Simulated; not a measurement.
# (CH2)8 chain with direct metal-carbon ends, between Au (111) faces with adatoms

Where do the molecule's levels lie against the Fermi level, and what passes?

Main program and level: unnamed code; DFT PBE, plane waves, PAW; relaxation of a junction, electrodes held but for their tips, in the first sound run; inputs show where later runs differ.

## Step 1: The starting structure

The cell holds 71 atoms: 47 Au, 8 C and 16 H. Its edges and angles: a = 8.825 Å, b = 8.825 Å, c = 25.254 Å, α = 90.0°, β = 90.0°, γ = 60.0°. Electrodes: Au (111) 3x3 face with an adatom; the apex atoms were set 11.180 Å apart; the free molecule is CCCCCCCC. Regions: lower lead, 28 atoms (28 Au); bridge, 24 atoms (8 C and 16 H); upper lead, 19 atoms (19 Au). The structure is stacked along c, and the current runs across the ab planes.

## Step 2: Relaxation of the scattering region

The bridge and the electrodes' tips relax, while 45 atoms stay at the lead's spacing, so that the ends still repeat as a lead.

input.yaml

```yaml
crystal:
  lattice:
    - [8.8246926292, 0.0, 0.0]
    - [4.4123463146, 7.6424079975, 0.0]
    - [0.0, 0.0, 25.2539962935]
  atoms:
    - { symbol: Au, position: [0.833333333, 0.833333333, 0.0] }
    - { symbol: Au, position: [0.833333333, 0.166666667, 0.0] }
    - { symbol: Au, position: [0.833333333, 0.5, 0.0] }
    - { symbol: Au, position: [0.166666667, 0.833333333, 0.0] }
    - { symbol: Au, position: [0.166666667, 0.166666667, 0.0] }
    - { symbol: Au, position: [0.166666667, 0.5, 0.0] }
    - { symbol: Au, position: [0.5, 0.833333333, 0.0] }
    - { symbol: Au, position: [0.5, 0.166666667, 0.0] }
    - { symbol: Au, position: [0.5, 0.5, 0.0] }
    - { symbol: Au, position: [0.944444444, 0.944444444, 0.095104834] }
    - { symbol: Au, position: [0.944444444, 0.277777778, 0.095104834] }
    - { symbol: Au, position: [0.944444444, 0.611111111, 0.095104834] }
    - { symbol: Au, position: [0.277777778, 0.944444444, 0.095104834] }
    - { symbol: Au, position: [0.277777778, 0.277777778, 0.095104834] }
    - { symbol: Au, position: [0.277777778, 0.611111111, 0.095104834] }
    - { symbol: Au, position: [0.611111111, 0.944444444, 0.095104834] }
    - { symbol: Au, position: [0.611111111, 0.277777778, 0.095104834] }
    - { symbol: Au, position: [0.611111111, 0.611111111, 0.095104834] }
    - { symbol: Au, position: [0.055555556, 0.055555556, 0.190209668] }
    - { symbol: Au, position: [0.055555556, 0.388888889, 0.190209668] }
    - { symbol: Au, position: [0.055555556, 0.722222222, 0.190209668] }
    - { symbol: Au, position: [0.388888889, 0.055555556, 0.190209668] }
    - { symbol: Au, position: [0.388888889, 0.388888889, 0.190209668] }
    - { symbol: Au, position: [0.388888889, 0.722222222, 0.190209668] }
    - { symbol: Au, position: [0.722222222, 0.055555556, 0.190209668] }
    - { symbol: Au, position: [0.722222222, 0.388888889, 0.190209668] }
    - { symbol: Au, position: [0.722222222, 0.722222222, 0.190209668] }
    - { symbol: Au, position: [0.5, 0.5, 0.278657163] }
    - { symbol: C, position: [0.357068076, 0.479777011, 0.339196272] }
    - { symbol: C, position: [0.401740009, 0.532651513, 0.391684256] }
    - { symbol: C, position: [0.595039552, 0.415315028, 0.405551439] }
    - { symbol: C, position: [0.650219904, 0.472296306, 0.455799035] }
    - { symbol: C, position: [0.563936128, 0.454247415, 0.506127376] }
    - { symbol: C, position: [0.634826999, 0.498514014, 0.55549056] }
    - { symbol: C, position: [0.548521097, 0.481076368, 0.605819997] }
    - { symbol: C, position: [0.618655681, 0.524879538, 0.654955795] }
    - { symbol: H, position: [0.218250601, 0.564873088, 0.330055245] }
    - { symbol: H, position: [0.383575849, 0.344685977, 0.340632853] }
    - { symbol: H, position: [0.318852812, 0.524974425, 0.422613454] }
    - { symbol: H, position: [0.370356441, 0.669340586, 0.389279278] }
    - { symbol: H, position: [0.624623529, 0.279527327, 0.409863381] }
    - { symbol: H, position: [0.675245979, 0.416966018, 0.372603182] }
    - { symbol: H, position: [0.620764516, 0.608033675, 0.451465218] }
    - { symbol: H, position: [0.79277387, 0.391486119, 0.459712906] }
    - { symbol: H, position: [0.587756365, 0.320120139, 0.509262198] }
    - { symbol: H, position: [0.421968206, 0.54161529, 0.504191703] }
    - { symbol: H, position: [0.611483982, 0.632483562, 0.552295073] }
    - { symbol: H, position: [0.77686959, 0.411120805, 0.557922963] }
    - { symbol: H, position: [0.406533565, 0.568618892, 0.603697549] }
    - { symbol: H, position: [0.571876923, 0.347231753, 0.60926572] }
    - { symbol: H, position: [0.759855114, 0.436839164, 0.658951241] }
    - { symbol: H, position: [0.59360334, 0.659454286, 0.653342594] }
    - { symbol: Au, position: [0.5, 0.5, 0.721342837] }
    - { symbol: Au, position: [0.277777778, 0.277777778, 0.809790332] }
    - { symbol: Au, position: [0.277777778, 0.611111111, 0.809790332] }
    - { symbol: Au, position: [0.277777778, 0.944444444, 0.809790332] }
    - { symbol: Au, position: [0.611111111, 0.277777778, 0.809790332] }
    - { symbol: Au, position: [0.611111111, 0.611111111, 0.809790332] }
    - { symbol: Au, position: [0.611111111, 0.944444444, 0.809790332] }
    - { symbol: Au, position: [0.944444444, 0.277777778, 0.809790332] }
    - { symbol: Au, position: [0.944444444, 0.611111111, 0.809790332] }
    - { symbol: Au, position: [0.944444444, 0.944444444, 0.809790332] }
    - { symbol: Au, position: [0.388888889, 0.388888889, 0.904895166] }
    - { symbol: Au, position: [0.388888889, 0.722222222, 0.904895166] }
    - { symbol: Au, position: [0.388888889, 0.055555556, 0.904895166] }
    - { symbol: Au, position: [0.722222222, 0.388888889, 0.904895166] }
    - { symbol: Au, position: [0.722222222, 0.722222222, 0.904895166] }
    - { symbol: Au, position: [0.722222222, 0.055555556, 0.904895166] }
    - { symbol: Au, position: [0.055555556, 0.388888889, 0.904895166] }
    - { symbol: Au, position: [0.055555556, 0.722222222, 0.904895166] }
    - { symbol: Au, position: [0.055555556, 0.055555556, 0.904895166] }
kpoints:
  mp_grid: { grid: [2, 2, 1] }
scf:
  occupations: { method: fermi_dirac, width: 0.1 }
hamiltonian:
  xc: pbe
relax:
  constraints:
    - { sites: [0, 1, 2, 3, 4, 5, 6, 7, 8, 9, 10, 11, 12, 13, 14, 15, 16, 17, 18, 19, 20, 21, 22, 23, 24, 25, 26, 53, 54, 55, 56, 57, 58, 59, 60, 61, 62, 63, 64, 65, 66, 67, 68, 69, 70] }
  f_tol: 0.05
  max_steps: 35
```

Started as:

```bash
> dft run input.yaml --threads 4 --pin off --max-ram 16384MiB --backend cpu --events-out ev --progress --plain --runs-dir out
```

Numbers of over 12 decimals in the logs are rounded to 6 here.

Output:

```text
Engine: dft, aarch64-unknown-linux-gnu
Pseudopotentials: kind: paw
Pseudopotential: Au, paw, valence charge 19, recommended cutoff 420 eV (normal), Au.paw
Pseudopotential: C, paw, valence charge 4, recommended cutoff 420 eV (normal), C.paw
Pseudopotential: H, paw, valence charge 1, recommended cutoff 420 eV (normal), H.paw
Functional definition: PBE
  parameter kappa = 0.804
  parameter beta = 0.066725
  exchange = pbe_x(kappa = kappa, mu = beta*pi^2/3)
  correlation = pbe_c(beta = beta)
Crystal: 71 atoms, lattice volume = 1703.178 Å³
Basis set: ecut = 420 eV, 33343 PW (Γ), exchange–correlation on 120×120×360 points (8 copies of the dense FFT grid, shifted against one another)
Bands: 565, of which v1, the nominal top of the filled ones, is band 471 counted from 1 (470 counted from 0)
Symmetry: 1 space group operations
Space group: P1 (ITA 1), of the structure as read, at distance tolerance 1.2e-4 Å
k-points: 4
Non-local potential: Au, projectors of the file, l = 0: 3, l = 1: 2, l = 2: 2, l = 3: 1
Non-local potential: C, projectors of the file, l = 0: 2, l = 1: 2, l = 2: 1
Non-local potential: H, projectors of the file, l = 0: 2, l = 1: 1
PAW form: soft (Blöchl's): semilocal exchange-correlation on the pseudo side does not see the compensation charge
PAW one-centre angular grid: Au, 590 points (default); XC on 64 Gauss nodes
PAW one-centre angular grid: C, 110 points (default); XC on 64 Gauss nodes
PAW one-centre angular grid: H, 110 points (default); XC on 64 Gauss nodes
Initial density: superposition of atomic densities (neutral atoms: chi_scale 0, normalization atom), corrected by the library's trained network
Initial wavefunctions: pseudopotential atomic-orbital guess
Functional: x = pbe(κ = 0.804, μ = 0.219515), c = pbe(β = 0.066725)
SCF iter   1: F=—  HF=-620274.489431 eV  |F-HF|=—  |Δ(HF+E_count)|=         —  Δρ=3.36e-3  dr2=2.31e0  ethr=1.77e-3  ⟨swp⟩=6.0  Hψ=8247  notcnv=0  defer=159
preconditioner: auto → LDOS  [metal: Δε(μ)=0.030 eV  Ē_g=8.845 eV  σ=0.100 eV  W_gap=0.07  n_scr=438 (ndim 8)  ℏωp=21.4 eV  f_vac=0.393  D(μ)=34.41/eV (n_scr^D=200)  β→1.0]
SCF iter   2: F=—  HF=-620274.412122 eV  |F-HF|=—  |Δ(HF+E_count)|=   7.73e-2  Δρ=2.90e-3  dr2=2.42e-1  ethr=2.45e-4  ⟨swp⟩=2.0  Hψ=3779  notcnv=0  defer=262
SCF iter   3: F=—  HF=-620274.373970 eV  |F-HF|=—  |Δ(HF+E_count)|=   3.82e-2  Δρ=1.44e-3  dr2=1.14e-1  ethr=2.57e-5  ⟨swp⟩=2.8  Hψ=3526  notcnv=0  defer=261
SCF iter   4: F=—  HF=-620274.357874 eV  |F-HF|=—  |Δ(HF+E_count)|=   1.61e-2  Δρ=5.21e-4  dr2=2.58e-2  ethr=1.21e-5  ⟨swp⟩=2.0  Hψ=3306  notcnv=0  defer=256
SCF iter   5: F=—  HF=-620274.356775 eV  |F-HF|=—  |Δ(HF+E_count)|=   1.10e-3  Δρ=1.67e-4  dr2=2.07e-3  ethr=2.75e-6  ⟨swp⟩=2.0  Hψ=3104  notcnv=0  defer=256
SCF iter   6: F=—  HF=-620274.356488 eV  |F-HF|=—  |Δ(HF+E_count)|=   2.87e-4  Δρ=4.51e-5  dr2=1.96e-4  ethr=2.20e-7  ⟨swp⟩=2.0  Hψ=3171  notcnv=0  defer=257
SCF iter   7: F=-620274.356454 eV  HF=-620274.356470 eV  |F-HF|=1.58e-5  |Δ(HF+E_count)|=   1.78e-5  Δρ=1.86e-5  dr2=1.89e-5  ethr=6.64e-9  ⟨swp⟩=2.0  Hψ=7289  notcnv=0
SCF 1 converged in 7 iterations: F = -620274.356454 eV  dr2 = 1.89e-5
  greatest PAW one-centre occupation: 1.000 electrons in one spin orbital (limit 2), on the Au atom at site 0 (counted from 0), in its partial waves of l = 0
relax step   1: F+E_penalty+E_count = -620274.35645426 eV  Δ(F+E_penalty+E_count) = +0.000e0 eV  max|allowed force component| = 7.695e-1 eV/Å  Δτ_max = 0.0000 Å  (7 SCF iters, dr2 threshold 6.25e-5 eV, accepted)
Initial density: handed on by an earlier stage of this run
Initial wavefunctions: those handed on with the density
iter 1 solved again at ethr=3.29e-5 eV; its pass at ethr=3.10e-3 eV (dr2=3.09e-1 eV) is discarded
SCF iter   1: F=—  HF=-620274.492804 eV  |F-HF|=—  |Δ(HF+E_count)|=         —  Δρ=5.16e-3  dr2=2.67e-1  ethr=3.29e-5  ⟨swp⟩=2.0  Hψ=8272  notcnv=0  defer=266
preconditioner: auto → LDOS  [metal: Δε(μ)=0.018 eV  Ē_g=8.998 eV  σ=0.100 eV  W_gap=0.04  n_scr=438 (ndim 8)  ℏωp=21.4 eV  f_vac=0.394  D(μ)=31.19/eV (n_scr^D=188)  β→1.0]
SCF iter   2: F=—  HF=-620274.470726 eV  |F-HF|=—  |Δ(HF+E_count)|=   2.21e-2  Δρ=2.04e-3  dr2=1.10e-1  ethr=2.84e-5  ⟨swp⟩=2.5  Hψ=3805  notcnv=0  defer=266
SCF iter   3: F=—  HF=-620274.437470 eV  |F-HF|=—  |Δ(HF+E_count)|=   3.33e-2  Δρ=6.02e-4  dr2=9.66e-3  ethr=1.17e-5  ⟨swp⟩=2.2  Hψ=3715  notcnv=0  defer=266
SCF iter   4: F=—  HF=-620274.436306 eV  |F-HF|=—  |Δ(HF+E_count)|=   1.16e-3  Δρ=1.17e-4  dr2=3.67e-4  ethr=1.03e-6  ⟨swp⟩=2.0  Hψ=3512  notcnv=0  defer=267
SCF iter   5: F=—  HF=-620274.436256 eV  |F-HF|=—  |Δ(HF+E_count)|=   4.95e-5  Δρ=3.11e-5  dr2=4.55e-5  ethr=3.90e-8  ⟨swp⟩=2.0  Hψ=3694  notcnv=0  defer=267
SCF iter   6: F=-620274.436249 eV  HF=-620274.436253 eV  |F-HF|=4.25e-6  |Δ(HF+E_count)|=   2.99e-6  Δρ=1.14e-5  dr2=5.65e-6  ethr=3.93e-9  ⟨swp⟩=4.0  Hψ=6975  notcnv=0
SCF 2 converged in 6 iterations: F = -620274.436249 eV  dr2 = 5.65e-6
relax step   2: F+E_penalty+E_count = -620274.43624906 eV  Δ(F+E_penalty+E_count) = -7.979e-2 eV  max|allowed force component| = 3.885e-1 eV/Å  Δτ_max = 0.1482 Å  (6 SCF iters, dr2 threshold 3.70e-5 eV, accepted)
SCF iter   1: F=—  HF=-620274.495478 eV  |F-HF|=—  |Δ(HF+E_count)|=         —  Δρ=3.81e-3  dr2=1.26e-1  ethr=1.33e-4  ⟨swp⟩=4.2  Hψ=5156  notcnv=0  defer=273
preconditioner: auto → LDOS  [metal: Δε(μ)=0.048 eV  Ē_g=8.986 eV  σ=0.100 eV  W_gap=0.12  n_scr=438 (ndim 8)  ℏωp=21.4 eV  f_vac=0.393  D(μ)=31.31/eV (n_scr^D=188)  β→1.0]
SCF iter   2: F=—  HF=-620274.476481 eV  |F-HF|=—  |Δ(HF+E_count)|=   1.90e-2  Δρ=1.13e-3  dr2=3.18e-2  ethr=1.34e-5  ⟨swp⟩=2.2  Hψ=3793  notcnv=0  defer=273
SCF iter   3: F=—  HF=-620274.466799 eV  |F-HF|=—  |Δ(HF+E_count)|=   9.68e-3  Δρ=3.45e-4  dr2=2.98e-3  ethr=3.38e-6  ⟨swp⟩=3.0  Hψ=3425  notcnv=0  defer=273
SCF iter   4: F=—  HF=-620274.467351 eV  |F-HF|=—  |Δ(HF+E_count)|=   5.52e-4  Δρ=6.51e-5  dr2=1.13e-4  ethr=3.17e-7  ⟨swp⟩=2.0  Hψ=3210  notcnv=0  defer=273
SCF iter   5: F=—  HF=-620274.467336 eV  |F-HF|=—  |Δ(HF+E_count)|=   1.54e-5  Δρ=2.16e-5  dr2=2.05e-5  ethr=1.20e-8  ⟨swp⟩=2.8  Hψ=3141  notcnv=0  defer=273
SCF iter   6: F=-620274.467330 eV  HF=-620274.467332 eV  |F-HF|=1.98e-6  |Δ(HF+E_count)|=   3.12e-6  Δρ=5.00e-6  dr2=2.31e-6  ethr=1.00e-9  ⟨swp⟩=4.0  Hψ=6480  notcnv=0
SCF 3 converged in 6 iterations: F = -620274.467330 eV  dr2 = 2.31e-6
relax step   3: F+E_penalty+E_count = -620274.46733048 eV  Δ(F+E_penalty+E_count) = -3.108e-2 eV  max|allowed force component| = 1.968e-1 eV/Å  Δτ_max = 0.0612 Å  (6 SCF iters, dr2 threshold 9.43e-6 eV, accepted)
[...]
E_ewald      = 369381.897610
  E_smearing   = -0.995267  (= −TS)
  E_closure    = 0.000000  (closes the sum)
  Σ components = -620274.503499   (vs F -620274.503499, Δ=0.00e0)
--- Forces (eV/Å), atoms counted from 1 ---
  atom   1  Au    -0.02610975     0.00098280    -0.00671935
  atom   2  Au    -0.01187411     0.01853426     0.00868712
  atom   3  Au    -0.00322636     0.00264045     0.01839132
  atom   4  Au     0.01446159    -0.01501904    -0.00775729
  atom   5  Au     0.02143939    -0.00947890     0.00825327
  atom   6  Au     0.00376433     0.00032748    -0.01329601
  atom   7  Au     0.00635803     0.01509912     0.00717215
  atom   8  Au    -0.00604572    -0.01280224    -0.00645041
  atom   9  Au    -0.00175493    -0.00329632     0.00180766
  atom  10  Au     0.00406919     0.00214090    -0.27265924
  atom  11  Au    -0.03647640     0.01631013    -0.24049360
  atom  12  Au    -0.00306708     0.00120024    -0.25827247
  atom  13  Au    -0.00690913    -0.05969500    -0.19931321
  atom  14  Au     0.05730844     0.03783694    -0.18817057
  atom  15  Au     0.01064648    -0.00642004    -0.29362515
  atom  16  Au     0.00312558    -0.00857679    -0.23322359
  atom  17  Au     0.00346448     0.01704991    -0.29097826
  atom  18  Au    -0.01188282    -0.00857290    -0.30010840
  atom  19  Au     0.00444120    -0.00567175     0.10299714
  atom  20  Au     0.00574428    -0.00705019     0.10346849
  atom  21  Au    -0.12174332     0.07385842     0.08754515
  atom  22  Au    -0.00561100     0.00044288     0.12284677
  atom  23  Au    -0.32182922    -0.23295538     0.03761466
  atom  24  Au     0.07369537     0.33419384     0.10498885
  atom  25  Au     0.00291869    -0.09082230     0.14618856
  atom  26  Au     0.23368686    -0.09679016     0.19407586
  atom  27  Au     0.05701940     0.03362301     0.15661913
  atom  28  Au    -0.00212694     0.00227191     0.01505012
  atom  29  C      0.00462923     0.00215811    -0.00207858
  atom  30  C      0.00833021    -0.03840695    -0.01912764
  atom  31  C     -0.00809258     0.02186907    -0.00409664
  atom  32  C     -0.01938081    -0.00723656    -0.00193764
  atom  33  C      0.01135349     0.00478510    -0.00351595
  atom  34  C     -0.00378780    -0.00178042     0.00489112
  atom  35  C      0.00766265     0.00442133     0.00875779
  atom  36  C     -0.00759970    -0.00192527    -0.00465418
  atom  37  H      0.00442080    -0.00660157     0.00210829
  atom  38  H      0.00590178     0.00478992     0.00305396
  atom  39  H     -0.00112639     0.00156021     0.00845160
  atom  40  H      0.00360760     0.00626416    -0.00069450
[...]
atom  60  Au     0.12437714    -0.07442733    -0.08779019
  atom  61  Au    -0.00037476     0.00620109    -0.10624266
  atom  62  Au    -0.00434814     0.00405197    -0.09909156
  atom  63  Au     0.02124363     0.01327281     0.29683115
  atom  64  Au    -0.00582552    -0.00933236     0.29686942
  atom  65  Au    -0.00919203    -0.00123644     0.23258745
  atom  66  Au    -0.01373566     0.00322053     0.29340658
  atom  67  Au    -0.06249621    -0.03850976     0.17456765
  atom  68  Au     0.01031077     0.05769854     0.20472685
  atom  69  Au    -0.00016663    -0.00041070     0.26027861
  atom  70  Au     0.04038013    -0.01343826     0.23697882
  atom  71  Au    -0.00146397    -0.00630586     0.26985562
  max |Σ_I F_I| component: 1.16e-4 eV/Å
--- Relaxed structure (16 steps of the walk, 15 accepted, 0 SCFs on fresh bases) ---
  F+E_penalty+E_count = -620274.50349927 eV   max|allowed force component| = 3.841e-2 eV/Å
  atoms:
    - { symbol: Au, position: [0.833333, 0.833333, 0.0] }
    - { symbol: Au, position: [0.833333, 0.166667, 0.0] }
    - { symbol: Au, position: [0.833333, 0.5, 0.0] }
    - { symbol: Au, position: [0.166666667, 0.833333, 0.0] }
    - { symbol: Au, position: [0.166666667, 0.166667, 0.0] }
    - { symbol: Au, position: [0.166666667, 0.5, 0.0] }
    - { symbol: Au, position: [0.500000, 0.833333, 0.0] }
    - { symbol: Au, position: [0.5, 0.166667, 0.0] }
    - { symbol: Au, position: [0.5, 0.5, 0.0] }
    - { symbol: Au, position: [0.944444, 0.944444, 0.095105] }
    - { symbol: Au, position: [0.944444, 0.277778, 0.095105] }
    - { symbol: Au, position: [0.944444, 0.611111, 0.095105] }
    - { symbol: Au, position: [0.277778, 0.944444, 0.095105] }
    - { symbol: Au, position: [0.277777778, 0.277778, 0.095105] }
    - { symbol: Au, position: [0.277777778, 0.611111, 0.095105] }
    - { symbol: Au, position: [0.611111111, 0.944444, 0.095105] }
    - { symbol: Au, position: [0.611111111, 0.277778, 0.095105] }
    - { symbol: Au, position: [0.611111111, 0.611111, 0.095105] }
    - { symbol: Au, position: [0.055556, 0.055555556, 0.190210] }
    - { symbol: Au, position: [0.055556, 0.388889, 0.190210] }
    - { symbol: Au, position: [0.055556, 0.722222, 0.190210] }
    - { symbol: Au, position: [0.388888889, 0.055555556, 0.190210] }
    - { symbol: Au, position: [0.388888889, 0.388889, 0.190210] }
    - { symbol: Au, position: [0.388889, 0.722222, 0.190210] }
    - { symbol: Au, position: [0.722222, 0.055555556, 0.190210] }
    - { symbol: Au, position: [0.722222, 0.388889, 0.190210] }
    - { symbol: Au, position: [0.722222, 0.722222, 0.190210] }
    - { symbol: Au, position: [0.497376, 0.498627, 0.276935] }
    - { symbol: C, position: [0.369618, 0.539857, 0.349406] }
    - { symbol: C, position: [0.468142, 0.562756, 0.395006] }
    - { symbol: C, position: [0.650259, 0.405063, 0.405350] }
    - { symbol: C, position: [0.732036, 0.419335, 0.457295] }
    - { symbol: C, position: [0.645531, 0.394056, 0.506480] }
    - { symbol: C, position: [0.695648, 0.448500, 0.557982] }
    - { symbol: C, position: [0.596796, 0.434884, 0.606330] }
    - { symbol: C, position: [0.634537, 0.510190, 0.655254] }
    - { symbol: H, position: [0.240431, 0.655791, 0.342942] }
    - { symbol: H, position: [0.354179, 0.424455, 0.354459] }
    - { symbol: H, position: [0.386128, 0.589062, 0.430773] }
    - { symbol: H, position: [0.479066, 0.680633, 0.389242] }
    - { symbol: H, position: [0.641833, 0.284432, 0.405682] }
    - { symbol: H, position: [0.736077, 0.391464, 0.371791] }
    - { symbol: H, position: [0.722494, 0.548796, 0.459103] }
    - { symbol: H, position: [0.872875, 0.322550, 0.457695] }
    - { symbol: H, position: [0.678460, 0.256125, 0.508988] }
    - { symbol: H, position: [0.502054, 0.471016, 0.502330] }
    - { symbol: H, position: [0.666963, 0.584875, 0.554234] }
    - { symbol: H, position: [0.837741, 0.368636, 0.564848] }
    - { symbol: H, position: [0.455722, 0.505613, 0.597497] }
    - { symbol: H, position: [0.634413, 0.297021, 0.612555] }
    - { symbol: H, position: [0.773718, 0.438940, 0.666146] }
    - { symbol: H, position: [0.592737, 0.649601, 0.650472] }
    - { symbol: Au, position: [0.504156, 0.503958, 0.722993] }
    - { symbol: Au, position: [0.277777778, 0.277778, 0.809790332] }
    - { symbol: Au, position: [0.277777778, 0.611111, 0.809790332] }
    - { symbol: Au, position: [0.277778, 0.944444, 0.809790332] }
    - { symbol: Au, position: [0.611111111, 0.277778, 0.809790332] }
    - { symbol: Au, position: [0.611111111, 0.611111, 0.809790332] }
    - { symbol: Au, position: [0.611111111, 0.944444, 0.809790332] }
    - { symbol: Au, position: [0.944444, 0.277778, 0.809790332] }
    - { symbol: Au, position: [0.944444, 0.611111, 0.809790332] }
    - { symbol: Au, position: [0.944444, 0.944444, 0.809790332] }
    - { symbol: Au, position: [0.388888889, 0.388889, 0.904895] }
    - { symbol: Au, position: [0.388889, 0.722222, 0.904895] }
    - { symbol: Au, position: [0.388888889, 0.055555556, 0.904895] }
    - { symbol: Au, position: [0.722222, 0.388889, 0.904895] }
    - { symbol: Au, position: [0.722222, 0.722222, 0.904895] }
    - { symbol: Au, position: [0.722222, 0.055555556, 0.904895] }
    - { symbol: Au, position: [0.055556, 0.388889, 0.904895] }
    - { symbol: Au, position: [0.055556, 0.722222, 0.904895] }
    - { symbol: Au, position: [0.055556, 0.055555556, 0.904895] }
[key lines of the parts left out:]
SCF converged after 7 iterations
Free energy (F): -620274.503499 eV
Fermi energy:    7.763565 eV
```

The job ended after 24 min (4 threads of Arm Neoverse V1, shared host; peak memory 11 GiB).

(Part 1 of 3 ends here.)

[Logs are printed without paths, hosts, clocks, repeated set-up lines and the standing remarks that a program may print on its own settings, such as how far it seeks lower states.]

[Hosts, paths, dates, database ids (printed as entryN), source tags and the programs' standing remarks are cut or masked in the printed files.]
